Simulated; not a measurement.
# Simulated STM of Ni monolayer on Ta(100), started antiferromagnetic, part 2 of 3

Wanted: filled- and empty-state images of Ni monolayer on Ta(100), started antiferromagnetic.

Plane-wave DFT, PBE, built-in PAW (the session's first sound run).

So far, work function, upper face (eV): step 2 (relaxation) 4.60.

## Step 3: Band densities for the images

This step: plane-wave DFT, PBE, built-in PAW; Tersoff-Hamann images.

In the Tersoff-Hamann model the current follows the density of the states between the Fermi level and the bias, at the tip's place. That density is a faint tail, so the mesh is dense, empty bands are added and converged tightly, and narrow windows give the spectrum.

The input, input.yaml:

```yaml
crystal:
  lattice:
    - [4.6810468915, 0.0, 0.0]
    - [0.0, 4.6810468915, 0.0]
    - [0.0, 0.0, 25.0063058824]
  atoms:
    - { symbol: Ta, position: [0.0, 0.5, 0.3399142616] }
    - { symbol: Ta, position: [0.5, 0.0, 0.3399142616] }
    - { symbol: Ta, position: [0.0, 0.0, 0.4060975679] }
    - { symbol: Ta, position: [0.5, 0.5, 0.4060975679] }
    - { symbol: Ta, position: [0.0, 0.5, 0.471366829] }
    - { symbol: Ta, position: [0.5, 0.0, 0.471366829] }
    - { symbol: Ta, position: [0.0, 0.0, 0.5387637428] }
    - { symbol: Ta, position: [0.5, 0.5, 0.5387637392] }
    - { symbol: Ta, position: [0.0, 0.5, 0.6050779244] }
    - { symbol: Ta, position: [0.5, 0.0, 0.6050779244] }
    - { symbol: Ni, position: [0.0, 0.0, 0.6515034862], spin: 3.0 }
    - { symbol: Ni, position: [0.5, 0.5, 0.651503496], spin: -3.0 }
magnetization:
  spin_polarized: true
kpoints:
  mp_grid: { grid: [14, 14, 1] }
hamiltonian:
  xc: pbe
scf:
  occupations: { method: fermi_dirac, width: 0.05 }
  convergence: { dr2_threshold: 1.0e-09 }
  n_extra_bands: 25
efield:
  axis: 3
  dipole_correction: true
  ramp_position: 0.97
  ramp_width: 0.06
output:
  band_densities:
    - { e_range: [-0.3, 0] }
    - { e_range: [-1.0, 0] }
    - { e_range: [-2.0, 0] }
    - { e_range: [0, 0.3] }
    - { e_range: [0, 1.0] }
    - { e_range: [0, 2.0] }
    - { e_range: [-2.0, -1.8] }
    - { e_range: [-1.8, -1.6] }
    - { e_range: [-1.6, -1.4] }
    - { e_range: [-1.4, -1.2] }
    - { e_range: [-1.2, -1.0] }
    - { e_range: [-1.0, -0.8] }
    - { e_range: [-0.8, -0.6] }
    - { e_range: [-0.6, -0.4] }
    - { e_range: [-0.4, -0.2] }
    - { e_range: [-0.2, 0.0] }
    - { e_range: [0.0, 0.2] }
    - { e_range: [0.2, 0.4] }
    - { e_range: [0.4, 0.6] }
    - { e_range: [0.6, 0.8] }
    - { e_range: [0.8, 1.0] }
    - { e_range: [1.0, 1.2] }
    - { e_range: [1.2, 1.4] }
    - { e_range: [1.4, 1.6] }
    - { e_range: [1.6, 1.8] }
    - { e_range: [1.8, 2.0] }
  band_residual_tolerance: 0.0001
  dos: { projected: true, e_range: [-5, 4] }
  write_potential: true
  write_density: true
  volumetric_format: npy
```

On the command line:

```sh
dft run input.yaml --threads 4 --pin off --max-ram 6144MiB --backend cpu --events-out ev --progress --plain --runs-dir out
```

Numbers of over 12 decimals in the logs are rounded to 6 here.

The program printed:

```text
[...]
Crystal: 12 atoms, lattice volume = 547.943 Å³
Basis set: ecut = 420 eV, 10715 PW (Γ)
Bands: 108, of which v1, the nominal top of the filled ones, is band 83 counted from 1 (82 counted from 0)
Symmetry: 8 space group operations
k-points: 36 of 196
[...]
Starting moments: Σ|m| = 6 μB on 2 of 12 sites
[...]
SCF iter   1: F=—  HF=-111003.615408 eV  |F-HF|=—  |Δ(HF+E_count)|=         —  Δρ=4.32e-2 (↑4.32e-2 ↓4.32e-2)  dr2=1.27e2  dr2_m=7.01e0  M=0.001 μB ∫|m|=1.447 μB  β_m=0.30  ethr=3.10e-3  p=0.000 e·Å  D=5.22e-7 V/Å  ΔV_dip=-0.00 eV  dr2_dipole=2.31e0  V_vac-E_F(+/−)=7.30/7.30 eV  ⟨swp⟩=8.7  Hψ=36434  notcnv=0  defer=157
[...]
SCF iter  17: F=-110996.170638 eV  HF=-110996.170638 eV  |F-HF|=7.28e-11  |Δ(HF+E_count)|=  2.33e-10  Δρ=5.97e-8 (↑5.89e-8 ↓5.97e-8)  dr2=8.00e-11  dr2_m=1.20e-12  M=-0.000 μB ∫|m|=0.000 μB  ethr=1.00e-12  p=-0.070 e·Å  D=-2.33e-2 V/Å  ΔV_dip=0.58 eV  dr2_dipole=5.01e-12  V_vac-E_F(+/−)=4.58/3.99 eV  ⟨swp⟩=17.4  Hψ=35182  notcnv=0
SCF 1 converged in 17 iterations: F = -110996.170638 eV  dr2 = 8.00e-11
[...]
NSCF: frozen V_eff on 1 k-points
efield: sawtooth ramp at fractional position 0.9700 (kept from the solve that this one continues, or follows in the run), width 0.0600; the density the first Hamiltonian is built on has a dipole p = -0.070 e·Å; the dipole correction subtracts the counter field D = -2.33e-2 V/Å, which shifts the + side's vacuum level by +0.58 eV against the − side's; the planar-averaged density in the ramp window peaks in size at 3.2e-6 e/Å³
SCF converged after 17 iterations
Magnetization: -0.0000 μB (83.0000 up, 83.0000 down)
Absolute magnetization: 0.0000 μB (∫|ρ↑−ρ↓|, with the PAW one-centre terms)
[...]
Per-site moments (μB) at R_I (Å): [(-1.3383040027259283e-8, 1.182449), (-1.3383039885538252e-8, 1.182449), (-1.402141965426598e-7, 1.177031), (1.5491518959999227e-7, 1.177031), (-7.919451042538268e-10, 1.177031), (-7.919452767003036e-10, 1.177031), (1.304827121737433e-6, 1.162922), (-1.3171353147552741e-6, 1.162922), (-5.429105354276341e-9, 1.077708), (-5.429105356788228e-9, 1.077708), (-7.749604626624891e-8, 1.077708), (-2.1688803169110042e-8, 1.077708)]
Free energy (F): -110996.170638 eV
[...]
Internal energy: -110996.059424 eV  (E = F + TS)
E sigma→0 (E₀):  -110996.115031 eV
Entropy (-TS):   -0.111214 eV (-9.268 meV/atom)
Fermi energy:    4.391964 eV
Dipole field:    D = -0.023270 V/Å  (p = -0.070464 e·Å, saw-weighted, corrected)
Work function:   Φ+ = 4.5761 eV   Φ− = 3.9942 eV
[...]
--- Band table (eV; the first three rows and the last of 72) ---
  k-point 0 ↑: bands = [... 79 lower, 4.2194, 4.2893, 4.8628, 4.8628, 4.8782, 4.8782, 5.2450, 5.3949, ... 21 higher]
  k-point 1 ↑: bands = [... 79 lower, 4.2028, 4.2703, 4.7753, 4.7802, 4.8842, 4.8862, 5.2667, 5.2969, ... 21 higher]
  k-point 2 ↑: bands = [... 79 lower, 4.1385, 4.1877, 4.5736, 4.6122, 4.8274, 4.8887, 4.9581, 5.1878, ... 21 higher]
  k-point 35 ↓: bands = [... 79 lower, 4.2649, 4.2762, 4.2762, 4.5518, 4.5518, 4.6075, 4.6075, 5.1589, ... 21 higher]
--- Band densities, each state counted as filled ---
  window                                       electrons  max residual (eV)  cut levels
  e_range: [-0.3, 0]                 1.913265 + 1.913265             2.6e-6           0
  e_range: [-1, 0]                   7.637755 + 7.637755             2.6e-6           0
  e_range: [-2, 0]                 17.892857 + 17.892857             2.9e-6           0
  e_range: [0, 0.3]                  2.163265 + 2.163265             5.0e-6           0
  e_range: [0, 1]                    7.423469 + 7.423469             3.3e-5           0
  e_range: [0, 2]                  11.535714 + 11.535714             3.5e-5           0
  e_range: [-2, -1.8]                2.530612 + 2.530612             2.8e-6           0
  e_range: [-1.8, -1.6]              2.755102 + 2.755102             2.8e-6           0
  e_range: [-1.6, -1.4]              0.959184 + 0.959184             2.5e-6           0
  e_range: [-1.4, -1.2]              2.183673 + 2.183673             2.9e-6           0
  e_range: [-1.2, -1]                1.826531 + 1.826531             2.8e-6           0
  e_range: [-1, -0.8]                1.714286 + 1.714286             2.2e-6           0
  e_range: [-0.8, -0.6]              1.785714 + 1.785714             2.6e-6           0
  e_range: [-0.6, -0.4]              1.387755 + 1.387755             2.5e-6           0
  e_range: [-0.4, -0.2]              1.489796 + 1.489796             2.3e-6           0
  e_range: [-0.2, 0]                 1.260204 + 1.260204             2.6e-6           0
  e_range: [0, 0.2]                  1.438776 + 1.438776             5.0e-6           0
  e_range: [0.2, 0.4]                1.459184 + 1.459184             7.7e-6           0
  e_range: [0.4, 0.6]                1.693878 + 1.693878             3.0e-5           0
  e_range: [0.6, 0.8]                1.622449 + 1.622449             3.3e-5           0
  e_range: [0.8, 1]                  1.209184 + 1.209184             3.3e-5           0
  e_range: [1, 1.2]                  0.760204 + 0.760204             3.2e-5           0
  e_range: [1.2, 1.4]                0.469388 + 0.469388             3.1e-5           0
  e_range: [1.4, 1.6]                0.408163 + 0.408163             3.2e-5           0
  e_range: [1.6, 1.8]                1.137755 + 1.137755             3.0e-5           0
  e_range: [1.8, 2]                  1.336735 + 1.336735             3.5e-5           0
```

Elapsed: 3.8 min, on 4 threads of AMD EPYC 9R45, shared host; peak memory 4.5 GiB; 15 min of CPU time.

Reading the cycles: dr2 is the Hartree energy of the density residual (eV), the measure of convergence; HF is the Harris–Foulkes estimate of the energy, which meets the free energy F at convergence.

Numbers from this step:

```
energy at zero smearing        : -110996.1150 eV
work function, upper face      : 4.576 eV
work function, lower face      : 3.994 eV
dipole along the normal        : -0.07046 e·Å
decay constant at -0.3 V       : 1.168 Å⁻¹
decay constant at -1 V         : 1.136 Å⁻¹
decay constant at -2 V         : 1.158 Å⁻¹
decay constant at +0.3 V       : 1.158 Å⁻¹
decay constant at +1 V         : 1.163 Å⁻¹
decay constant at +2 V         : 1.120 Å⁻¹
step between the vacuum levels : 0.5819 eV
```

Tip height over the top atom over a1 and a2. Constant current at the density 4.886e-04 e/Å^3, sample bias +1 V.

Ten even steps from '_' (2.87 Å) to '@' (3.10 Å):
```
@@@@%%##++--::______::--++##%%@@
%%%%##**++==--::..::--==++**##%%
####****++====------====++****##
++++++++++++++++++++++++++++++++
----====++****######****++====--
..::--==++**##%%%%%%##**++==--::
____::--++##%%@@@@@@%%##++--::__
____..--++##%%@@@@@@%%##++--..__
____::--++##%%@@@@@@%%##++--::__
..::--==++**##%%%%%%##**++==--::
----====++****######****++====--
++++++++++++++++++++++++++++++++
####****++====------====++****##
%%%%##**++==--::..::--==++**##%%
@@@@%%##++--::______::--++##%%@@
@@@@%%##++--..______..--++##%%@@
```
Columns: a1 from 0 to 0.938; rows upwards: a2 from 0 to 0.938.

Tip height over the top atom over a1 and a2. Constant current at the density 6.457e-04 e/Å^3, sample bias +2 V, tip polarisation 0.4 along the up spin.

Ten even steps from '0' (2.92 Å) to '9' (3.08 Å):
```
9986531000135689
8876432111234678
7665433333334566
5544444555444445
3333456676654333
1123467888764321
0013568999865310
0013578999875310
0013568999865310
1123467888764321
3333456676654333
5544444555444445
7665433333334566
8876432111234678
9986531000135689
9987531000135789
```
Columns: a1 from 0 to 0.938; rows upwards: a2 from 0 to 0.938.

Tip height over the top atom over a1 and a2. Constant current at the density 4.265e-04 e/Å^3, sample bias -1 V, tip polarisation 0.4 along the up spin.

Values in Å, 16 rows by 16 columns:
```
3.08 3.07 3.05 3.03 3.00 2.97 2.94 2.93 2.92 2.93 2.94 2.97 3.00 3.03 3.05 3.07
3.06 3.05 3.04 3.02 3.00 2.97 2.95 2.94 2.94 2.94 2.95 2.97 3.00 3.02 3.04 3.05
3.03 3.03 3.02 3.01 2.99 2.98 2.97 2.97 2.97 2.97 2.97 2.98 2.99 3.01 3.02 3.03
3.00 3.00 3.00 2.99 2.99 2.99 3.00 3.00 3.00 3.00 3.00 2.99 2.99 2.99 3.00 3.00
2.97 2.97 2.97 2.98 2.99 3.01 3.02 3.03 3.03 3.03 3.02 3.01 2.99 2.98 2.97 2.97
2.94 2.94 2.95 2.97 3.00 3.02 3.04 3.05 3.06 3.05 3.04 3.02 3.00 2.97 2.95 2.94
2.92 2.93 2.94 2.97 3.00 3.03 3.05 3.07 3.08 3.07 3.05 3.03 3.00 2.97 2.94 2.93
2.91 2.92 2.94 2.97 3.00 3.03 3.06 3.08 3.08 3.08 3.06 3.03 3.00 2.97 2.94 2.92
2.92 2.93 2.94 2.97 3.00 3.03 3.05 3.07 3.08 3.07 3.05 3.03 3.00 2.97 2.94 2.93
2.94 2.94 2.95 2.97 3.00 3.02 3.04 3.05 3.06 3.05 3.04 3.02 3.00 2.97 2.95 2.94
2.97 2.97 2.97 2.98 2.99 3.01 3.02 3.03 3.03 3.03 3.02 3.01 2.99 2.98 2.97 2.97
3.00 3.00 3.00 2.99 2.99 2.99 3.00 3.00 3.00 3.00 3.00 2.99 2.99 2.99 3.00 3.00
3.03 3.03 3.02 3.01 2.99 2.98 2.97 2.97 2.97 2.97 2.97 2.98 2.99 3.01 3.02 3.03
3.06 3.05 3.04 3.02 3.00 2.97 2.95 2.94 2.94 2.94 2.95 2.97 3.00 3.02 3.04 3.05
3.08 3.07 3.05 3.03 3.00 2.97 2.94 2.93 2.92 2.93 2.94 2.97 3.00 3.03 3.05 3.07
3.08 3.08 3.06 3.03 3.00 2.97 2.94 2.92 2.91 2.92 2.94 2.97 3.00 3.03 3.06 3.08
```
Columns: a1 from 0 to 0.938; rows upwards: a2 from 0 to 0.938.

Tip height over the top atom over a1 and a2. Constant current at the density 4.814e-06 e/Å^3, sample bias -2 V.

Ten even steps from '_' (4.986 Å) to '@' (5.011 Å):
```
@@@@%%##++==::..__..::==++##%%@@
%%%%%%**++==--::..::--==++**%%%%
####****++======--======++****##
++++++++++++++++++++++++++++++++
--======++****######****++======
..::--==++**%%%%%%%%%%**++==--::
__..::==++##%%@@@@@@%%##++==::..
____..--++##%%@@@@@@%%##++--..__
__..::==++##%%@@@@@@%%##++==::..
..::--==++**%%%%%%%%%%**++==--::
--======++****######****++======
++++++++++++++++++++++++++++++++
####****++======--======++****##
%%%%%%**++==--::..::--==++**%%%%
@@@@%%##++==::..__..::==++##%%@@
@@@@%%##++--..______..--++##%%@@
```
Columns: a1 from 0 to 0.938; rows upwards: a2 from 0 to 0.938.

Density over a1 and a2. Constant height 5 Å over the top atom, sample bias +2 V, tip polarisation 0.4 along the up spin.

Values in units of 1e-6 e/Å³, 16 rows by 16 columns:
```
7.6 7.6 7.5 7.4 7.3 7.2 7.2 7.1 7.1 7.1 7.2 7.2 7.3 7.4 7.5 7.6
7.5 7.5 7.5 7.4 7.3 7.3 7.2 7.2 7.1 7.2 7.2 7.3 7.3 7.4 7.5 7.5
7.5 7.4 7.4 7.4 7.3 7.3 7.3 7.2 7.2 7.2 7.3 7.3 7.3 7.4 7.4 7.4
7.3 7.3 7.3 7.3 7.3 7.3 7.3 7.3 7.3 7.3 7.3 7.3 7.3 7.3 7.3 7.3
7.2 7.2 7.3 7.3 7.3 7.4 7.4 7.4 7.5 7.4 7.4 7.4 7.3 7.3 7.3 7.2
7.1 7.2 7.2 7.3 7.3 7.4 7.5 7.5 7.5 7.5 7.5 7.4 7.3 7.3 7.2 7.2
7.1 7.1 7.2 7.2 7.3 7.4 7.5 7.6 7.6 7.6 7.5 7.4 7.3 7.2 7.2 7.1
7.1 7.1 7.1 7.2 7.3 7.5 7.5 7.6 7.6 7.6 7.5 7.5 7.3 7.2 7.1 7.1
7.1 7.1 7.2 7.2 7.3 7.4 7.5 7.6 7.6 7.6 7.5 7.4 7.3 7.2 7.2 7.1
7.1 7.2 7.2 7.3 7.3 7.4 7.5 7.5 7.5 7.5 7.5 7.4 7.3 7.3 7.2 7.2
7.2 7.2 7.3 7.3 7.3 7.4 7.4 7.4 7.5 7.4 7.4 7.4 7.3 7.3 7.3 7.2
7.3 7.3 7.3 7.3 7.3 7.3 7.3 7.3 7.3 7.3 7.3 7.3 7.3 7.3 7.3 7.3
7.5 7.4 7.4 7.4 7.3 7.3 7.3 7.2 7.2 7.2 7.3 7.3 7.3 7.4 7.4 7.4
7.5 7.5 7.5 7.4 7.3 7.3 7.2 7.2 7.1 7.2 7.2 7.3 7.3 7.4 7.5 7.5
7.6 7.6 7.5 7.4 7.3 7.2 7.2 7.1 7.1 7.1 7.2 7.2 7.3 7.4 7.5 7.6
7.6 7.6 7.5 7.5 7.3 7.2 7.1 7.1 7.1 7.1 7.1 7.2 7.3 7.5 7.5 7.6
```
Columns: a1 from 0 to 0.938; rows upwards: a2 from 0 to 0.938.

Table of local density of states 4 A over the top atom by energy, zero at the Fermi level; values in e/(Å³ eV):

| energy (eV) | mean over the cell | over the first top atom | over the second top atom | over Ni (atom 11) | over Ta (atom 9) |
| --- | --- | --- | --- | --- | --- |
| -1.90 | 9.3e-6 | 8.4e-6 | 8.4e-6 | 8.4e-6 | 1.0e-5 |
| -1.70 | 1.0e-5 | 1.1e-5 | 1.1e-5 | 1.1e-5 | 9.7e-6 |
| -1.50 | 4.9e-7 | 4.5e-7 | 4.5e-7 | 4.5e-7 | 5.0e-7 |
| -1.30 | 8.4e-7 | 1.1e-6 | 1.1e-6 | 1.1e-6 | 5.4e-7 |
| -1.10 | 7.6e-7 | 1.2e-6 | 1.2e-6 | 1.2e-6 | 4.4e-7 |
| -0.90 | 1.2e-6 | 1.2e-6 | 1.2e-6 | 1.2e-6 | 1.4e-6 |
| -0.70 | 4.4e-5 | 4.7e-5 | 4.7e-5 | 4.7e-5 | 4.2e-5 |
| -0.50 | 7.1e-5 | 7.7e-5 | 7.7e-5 | 7.7e-5 | 6.7e-5 |
| -0.30 | 7.3e-5 | 8.1e-5 | 8.1e-5 | 8.1e-5 | 6.6e-5 |
| -0.10 | 4.0e-5 | 4.1e-5 | 4.1e-5 | 4.1e-5 | 3.8e-5 |
| 0.10 | 8.9e-5 | 9.8e-5 | 9.8e-5 | 9.8e-5 | 8.2e-5 |
| 0.30 | 4.7e-5 | 5.4e-5 | 5.4e-5 | 5.4e-5 | 4.2e-5 |
| 0.50 | 3.6e-5 | 4.8e-5 | 4.8e-5 | 4.8e-5 | 2.6e-5 |
| 0.70 | 3.6e-5 | 4.6e-5 | 4.6e-5 | 4.6e-5 | 2.6e-5 |
| 0.90 | 3.7e-5 | 3.6e-5 | 3.6e-5 | 3.6e-5 | 3.7e-5 |
| 1.10 | 1.8e-5 | 1.6e-5 | 1.6e-5 | 1.6e-5 | 2.1e-5 |
| 1.30 | 1.1e-5 | 6.3e-6 | 6.3e-6 | 6.3e-6 | 1.5e-5 |
| 1.50 | 1.2e-5 | 1.4e-5 | 1.4e-5 | 1.4e-5 | 1.0e-5 |
| 1.70 | 2.7e-5 | 2.6e-5 | 2.6e-5 | 2.6e-5 | 2.8e-5 |
| 1.90 | 3.7e-5 | 3.7e-5 | 3.7e-5 | 3.7e-5 | 3.7e-5 |

The spin polarisation of the vacuum states at 4 A by energy, zero at the Fermi level:

| energy (eV) | mean over the cell | over the first top atom | over the second top atom | over Ni (atom 11) | over Ta (atom 9) |
| --- | --- | --- | --- | --- | --- |
| -1.90 | -1.1e-7 | -2.6e-8 | 6.0e-7 | -2.6e-8 | -5.7e-7 |
| -1.70 | -7.0e-9 | -4.3e-7 | 2.2e-7 | -4.3e-7 | 2.8e-7 |
| -1.50 | -5.8e-7 | 1.5e-6 | 1.1e-6 | 1.5e-6 | -3.2e-6 |
| -1.30 | 2.4e-7 | -1.9e-6 | 3.9e-6 | -1.9e-6 | -1.2e-6 |
| -1.10 | -6.0e-8 | -4.0e-6 | 4.2e-6 | -4.0e-6 | -1.3e-6 |
| -0.90 | 9.1e-8 | -1.5e-6 | 2.0e-6 | -1.5e-6 | -4.4e-7 |
| -0.70 | -5.8e-8 | -4.1e-7 | 2.9e-7 | -4.1e-7 | -4.8e-8 |
| -0.50 | -1.2e-7 | -5.5e-7 | 1.2e-7 | -5.5e-7 | -6.2e-8 |
| -0.30 | 4.9e-8 | -7.4e-7 | 9.1e-7 | -7.4e-7 | -2.8e-9 |
| -0.10 | -9.6e-8 | 9.2e-7 | -8.6e-7 | 9.2e-7 | -4.1e-7 |
| 0.10 | 1.8e-7 | -2.8e-7 | 9.0e-7 | -2.8e-7 | 2.6e-8 |
| 0.30 | 6.6e-7 | 9.6e-7 | 1.6e-6 | 9.6e-7 | -3.8e-7 |
| 0.50 | -4.7e-7 | 2.4e-7 | 8.5e-7 | 2.4e-7 | -1.5e-6 |
| 0.70 | -1.7e-6 | -4.5e-6 | 4.0e-6 | -4.5e-6 | -6.8e-7 |
| 0.90 | -4.5e-7 | -2.1e-6 | 6.0e-6 | -2.1e-6 | 1.1e-6 |
| 1.10 | 7.2e-7 | 5.7e-6 | 1.2e-5 | 5.7e-6 | -2.5e-6 |
| 1.30 | -3.2e-7 | 4.4e-6 | -5.4e-6 | 4.4e-6 | -2.6e-7 |
| 1.50 | -3.8e-7 | -2.1e-7 | -9.1e-7 | -2.1e-7 | 2.6e-6 |
| 1.70 | -1.4e-7 | 7.1e-7 | 9.9e-8 | 7.1e-7 | -1.5e-6 |
| 1.90 | 8.6e-8 | -2.8e-6 | -3.1e-6 | -2.8e-6 | 2.7e-6 |

States from -0.3 to 0 eV. The planar mean of the window's density by height over the top atom:

| height over the top atom (Å) | planar mean of the window's density (e/Å³) |
| --- | --- |
| 1.50 | 0.00312 |
| 1.75 | 0.00190 |
| 2.00 | 0.00112 |
| 2.25 | 6.6e-4 |
| 2.50 | 3.8e-4 |
| 2.75 | 2.2e-4 |
| 3.00 | 1.2e-4 |
| 3.25 | 7.1e-5 |
| 3.50 | 4.0e-5 |
| 3.75 | 2.2e-5 |
| 4.00 | 1.2e-5 |
| 4.25 | 6.9e-6 |
| 4.50 | 3.8e-6 |
| 4.75 | 2.1e-6 |
| 5.00 | 1.2e-6 |
| 5.25 | 6.4e-7 |
| 5.50 | 3.5e-7 |
| 5.75 | 1.9e-7 |
| 6.00 | 1.1e-7 |
| 6.25 | 5.8e-8 |
| 6.50 | 3.2e-8 |
| 6.75 | 1.8e-8 |
| 7.00 | 1.0e-8 |

Projected DOS per atom over height of the atomic layer and energy from the Fermi level. Layers: Ta2 Ta2 Ta2 Ta2 Ta2 Ni2 from below.

Values in states/eV, 22 rows by 6 columns, each cell a mean:
```
0.80 1.28 0.96 1.51 1.06 0.25
0.58 1.03 1.06 1.00 0.66 0.08
0.62 1.19 1.41 1.27 0.84 0.11
0.59 0.47 0.54 0.59 0.83 0.09
1.57 0.63 0.84 0.56 1.19 0.23
1.72 0.66 0.84 0.45 1.22 0.23
0.65 0.28 0.20 0.16 0.42 0.13
1.54 0.61 0.40 0.62 1.72 0.64
3.20 0.89 0.66 0.77 1.37 0.81
1.30 0.84 0.85 1.23 1.34 0.92
1.39 0.85 1.01 1.34 1.05 1.06
1.68 1.03 1.63 1.32 1.04 1.41
1.63 1.56 1.82 1.41 0.78 2.17
1.27 1.30 1.15 0.74 0.39 3.64
1.36 1.26 0.86 1.10 1.04 5.65
0.51 0.76 0.49 0.76 1.37 5.05
0.61 0.89 0.73 0.70 0.99 1.30
1.39 1.40 1.13 1.07 1.54 1.82
0.54 0.67 0.75 0.76 0.81 0.52
0.32 0.57 0.54 0.61 0.52 0.24
0.43 0.51 0.65 0.79 0.80 0.33
0.20 0.21 0.27 0.34 0.39 0.17
```
Columns: height of the atomic layer (Å) from 8.5 to 16.3 (not evenly spaced); rows upwards: energy from the Fermi level (eV) from -4.97 to 3.92.

(Part 2 of 3 ends here.)

[Logs are printed without paths, hosts, clocks, repeated set-up lines and the standing remarks that a program may print on its own settings, such as how far it seeks lower states.]

[Hosts, paths, dates, database ids (printed as entryN), source tags and the programs' standing remarks are cut or masked in the printed files.]
